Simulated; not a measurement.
## NaMgI3 (built on the sites of a database entry of CsMgF3): phonon inputs changed

Aim: a phonon run on NaMgI3 (built on the sites of a database entry of CsMgF3) at the usual settings, then tests of other inputs against it.

Method: DFT r2SCAN, scalar-relativistic, plane waves, PAW.

Report form: the programs' logs are mostly left out.

The structure was built from a prototype and need not be the compound's stable phase.

### Step 1. Set-up

It takes space group Pm-3m (No. 221, cubic). The conventional cell has a = 5.788 Å, b = 5.788 Å, c = 5.788 Å, α = 90.00°, β = 90.00°, γ = 90.00°. Na has 12 I at 4.09 Å nearest. Nearest to Mg lie 6 I at 2.89 Å. Nearest to I lie 2 Mg at 2.89 Å. Farther neighbours and most contacts between anions are not listed.

### Step 2. Modes at Γ

The cell comes from relaxations at this level that are not shown. The zone centre comes first: it holds the modes that light can see, as far as symmetry allows. The response to a homogeneous field gives the Born charges and the dielectric tensor.

The input, input.yaml:

```yaml
crystal:
  lattice:
    - [5.7884207145, 0.0, 0.0]
    - [0.0, 5.7884207145, 0.0]
    - [0.0, 0.0, 5.7884207145]
  atoms:
    - { symbol: Na, position: [0.0, 0.0, 0.0] }
    - { symbol: Mg, position: [0.5, 0.5, 0.5] }
    - { symbol: I, position: [0.0, 0.5, 0.5] }
    - { symbol: I, position: [0.5, 0.0, 0.5] }
    - { symbol: I, position: [0.5, 0.5, 0.0] }
kpoints:
  mp_grid: { grid: [4, 4, 4] }
hamiltonian:
  xc: r2scan
scf:
  occupations: { method: fixed }
output:
  eigenvalues: true
phonons:
  method: dfpt
  dielectric: true
  rigid_motions: translations
```

The run is started by

```console
> dft run input.yaml --threads 8 --pin off --max-ram 14336MiB --backend cpu --events-out ev --progress --plain --runs-dir out
```

Wall time 2.4 min (8 threads of Arm Neoverse V2, shared host); peak memory 11 GiB; 18 min of CPU time.

Numbers from this step:

* gap on the k-mesh: 1.822 eV
* volume per atom: 38.79 Å³
* sum-rule residual before enforcement: 2.23e-4 eV/Å²
* miss of the charge sum rule: 0.01088 e
* estimated error of the dielectric tensor: 0.01012
* estimated error of the Born charges: 0.02244 e
* point group: m-3m
* highest optical mode at the zone centre (no LO-TO term): 162.7 cm⁻¹
* lowest optical zone-centre mode: -76.25 cm⁻¹
* mean high-frequency dielectric constant: 3.518
* largest Born charge (third of the trace): 2.634 e
* top of the zone-centre spectrum with the field: 227.7 cm⁻¹

Without the LO-TO term. Patterns of degenerate modes are one choice out of their space. Modes at Γ, with each element's share of the kinetic energy (negative means imaginary):

```
mode  frequency (cm⁻¹)  symmetry  Na %  Mg %  I %
   1             -76.2       T1u    92     0    8
   2             -76.2       T1u    92     0    8
   3             -76.2       T1u    92     0    8
   4               0.0  acoustic     5     6   89
   5               0.0  acoustic     5     6   89
   6               0.0  acoustic     5     6   89
   7              17.5       T2u     0     0  100
   8              17.5       T2u     0     0  100
   9              17.5       T2u     0     0  100
  10              61.5       T1u     3    28   70
  11              61.5       T1u     3    28   70
  12              61.5       T1u     3    28   70
  13             162.7       T1u     0    67   33
  14             162.7       T1u     0    67   33
  15             162.7       T1u     0    67   33
```

Displacements in mode 1 (-76.2 cm⁻¹), the largest set to 1:
```
Na1  0.00 -0.08  1.00
Mg2  0.00  0.00  0.03
I3   0.00  0.01 -0.09
I4   0.00  0.00 -0.09
I5   0.00  0.01 -0.01
```

Displacements in mode 13 (162.7 cm⁻¹), the largest set to 1:
```
Na1  0.00  0.00  0.00
Mg2  0.00 -0.12  1.00
I3   0.00 -0.01  0.05
I4   0.00  0.03  0.05
I5   0.00 -0.01 -0.30
```

Before it was imposed, the acoustic sum rule was missed by 2.2e-4 eV/Å² and the charge sum rule by 0.011 e. Small misses are needed for a sound result but don't prove that mesh and cutoff are converged. The lowest optical mode is imaginary, 76.2i cm⁻¹, so the energy falls along it.

The log warns of the k mesh: “the force constants stand on the 4×4×4 k-mesh, whose period is 12.25 times the interband length at k = (0.0000, 0.0000, 0.0000), direct gap 2.392 eV, under 14: take them and everything formed from them as unconverged”.

### Step 3. Phonons on a q mesh

Stability and thermal properties need the whole zone. Linear response on a 2×2×2 q mesh gives force constants as far as a supercell of that size would, and the tensors from the zone-centre run are typed in so that the long-range dipole term is interpolated apart.

input.yaml, the sections that differ from step 2:

```yaml
phonons:
  method: dfpt
  qmesh: [2, 2, 2]
  temperatures: { t_max: 1000, t_step: 50 }
  qpath:
    path:
      - [[0.0, 0.0, 0.0], [0.0, 0.5, 0.0], [0.5, 0.5, 0.0], [0.0, 0.0, 0.0], [0.5, 0.5, 0.5], [0.0, 0.5, 0.0]]
      - [[0.5, 0.5, 0.5], [0.5, 0.5, 0.0]]
    npoints: 10
  non_analytic_term:
    high_frequency_dielectric_tensor: [[3.5178, 0.0, 0.0], [0.0, 3.5178, 0.0], [0.0, 0.0, 3.5178]]
    born_effective_charges:
      - { species: Na, tensor: [[1.4138, 0.0, 0.0], [0.0, 1.4138, 0.0], [0.0, 0.0, 1.4138]] }
      - { species: Mg, tensor: [[2.6335, 0.0, 0.0], [0.0, 2.6335, 0.0], [0.0, 0.0, 2.6335]] }
      - { species: I, tensor: [[-2.3493, 0.0, 0.0], [0.0, -0.849, 0.0], [0.0, 0.0, -0.849]] }
      - { species: I, tensor: [[-0.849, 0.0, 0.0], [0.0, -2.3493, 0.0], [0.0, 0.0, -0.849]] }
      - { species: I, tensor: [[-0.849, 0.0, 0.0], [0.0, -0.849, 0.0], [0.0, 0.0, -2.3493]] }
    source: "zone-centre run at this cell"
# crystal, kpoints, hamiltonian, scf, output: as in step 2
```

The job ended after 7.7 min (8 threads; peak memory 13 GiB; 59 min of CPU time).

This step gave:

```
sum-rule residual before enforcement                    : 8.39e-5 eV/Å²
lowest frequency on the path                            : -76.25 cm⁻¹
highest frequency on the path or at a solved wavevector : 227.7 cm⁻¹
lowest mode on the q mesh (acoustic modes at Γ apart)   : -76.25 cm⁻¹
```

Frequencies (cm⁻¹) solved at each irreducible wavevector; negative means imaginary. Frequencies by wavevector, by row:

| q in reciprocal lattice units | star | mode 1 | mode 2 | mode 3 | mode 4 | mode 13 | mode 14 | mode 15 |
| --- | --- | --- | --- | --- | --- | --- | --- | --- |
| 0 0 0 | 1 | -76.2 | -76.2 | -76.2 | 0 | 162.7 | 162.7 | 162.7 |
| 0 0 -0.5 | 3 | -71.5 | -71.5 | 9.2 | 9.2 | 162.4 | 162.4 | 209.3 |
| 0 -0.5 -0.5 | 3 | -66.6 | -66.6 | -64.8 | -48.1 | 162.3 | 218.4 | 218.4 |
| -0.5 -0.5 -0.5 | 1 | -73.8 | -73.8 | -73.8 | -48.1 | 225.2 | 225.2 | 225.2 |

Symmetry leaves 4 wavevectors to solve. The lowest mode among them, the acoustic zeros apart, lies at Γ and is imaginary, 76.2i cm⁻¹, so the energy falls along it.

### Step 4. Test: finite displacements in a 3×3×3 supercell

The change under test: finite displacements in a 3×3×3 supercell. Against the base run the input also has no typed dielectric and Born tensors and a cap on SCF iterations.

input.yaml, the sections that differ from step 3:

```yaml
scf:
  occupations: { method: fixed }
  max_iter: 90
phonons:
  method: fd
  supercell: [3, 3, 3]
  temperatures: { t_max: 1000, t_step: 50 }
  qpath:
    path:
      - [[0.0, 0.0, 0.0], [0.0, 0.5, 0.0], [0.5, 0.5, 0.0], [0.0, 0.0, 0.0], [0.5, 0.5, 0.5], [0.0, 0.5, 0.0]]
      - [[0.5, 0.5, 0.5], [0.5, 0.5, 0.0]]
    npoints: 10
# crystal, kpoints, hamiltonian, output: as in step 3
```

Wall time 0.02 s (8 threads); peak memory 0.031 GiB.

The input was rejected at the start.

The program's message: “Error: 3 input errors — fix all and re-run
  1. invalid value for `phonons.supercell`: axis 0: the count 3 must divide kpoints.mp_grid.grid dimension 4 — the displaced supercells solve the k-mesh fold …”

The fault put into the input: a supercell that doesn't divide the k mesh.

### Step 5. Test: a typed displacement of 0.002 Å

The change under test: a typed displacement of 0.002 Å. A short step drowns in force noise and a long one picks up anharmonic terms. Against the base run the input also has finite displacements, to which this key belongs, in place of linear response, in the unit cell and no typed dielectric and Born tensors.

input.yaml, the sections that differ from step 4:

```yaml
scf:
  occupations: { method: fixed }
phonons:
  method: fd
  supercell: [1, 1, 1]
  amplitude: 0.002
# crystal, kpoints, hamiltonian, output: as in step 4
```

Wall time 25 s (8 threads); peak memory 3.3 GiB; 3.1 min of CPU time.

Numbers from this step:

```
sum-rule residual before enforcement : 0.001518 eV/Å²
lowest optical zone-centre mode      : -76.26 cm⁻¹
```

Without the LO-TO term. Patterns of degenerate modes are one choice out of their space. Modes at Γ, with each element's share of the kinetic energy (negative means imaginary):

```
mode  frequency (cm⁻¹)  symmetry  Na %  Mg %  I %
   1             -76.3       T1u    92     0    8
   2             -76.3       T1u    92     0    8
   3             -76.3       T1u    92     0    8
   4               0.0  acoustic     5     6   89
   5               0.0  acoustic     5     6   89
   6               0.0  acoustic     5     6   89
   7              17.5       T2u     0     0  100
   8              17.5       T2u     0     0  100
   9              17.5       T2u     0     0  100
  10              61.5       T1u     3    28   70
  11              61.5       T1u     3    28   70
  12              61.5       T1u     3    28   70
  13             162.7       T1u     0    67   33
  14             162.7       T1u     0    67   33
  15             162.7       T1u     0    67   33
```

With finite displacements and a typed displacement of 0.002 Å in place of linear response, the modes at Γ move by less than 0.1 cm⁻¹.

### Step 6. Results

```json
{"highest optical mode at the zone centre (no LO-TO term), base": "163 cm⁻¹", "lowest optical zone-centre mode, base": "-76.2 cm⁻¹", "highest optical mode at the zone centre (no LO-TO term), a typed displacement of 0.002 Å": "163 cm⁻¹", "lowest optical zone-centre mode, a typed displacement of 0.002 Å": "-76.3 cm⁻¹"}
```

With finite displacements in a 3×3×3 supercell the run was refused at the start: a supercell that doesn't divide the k mesh. With finite displacements and a typed displacement of 0.002 Å in place of linear response, the modes at Γ move by less than 0.1 cm⁻¹. The base run itself has imaginary modes: it ran to its end, but the structure is not a minimum. With the field response the log warns that the k mesh is coarse for the force constants too, so the frequencies may not be converged. Spin-orbit coupling is left out, which can matter for the heavy elements here. The starting cell was built on a prototype and not taken from a measurement, so the phase need not exist. These are harmonic frequencies at zero temperature: anharmonic shifts, linewidths and thermal expansion are left out.

[Logs are printed without paths, hosts, clocks, repeated set-up lines and the standing remarks that a program may print on its own settings, such as how far it seeks lower states.]

[Hosts, paths, dates, database ids (printed as entryN), source tags and the programs' standing remarks are cut or masked in the printed files.]
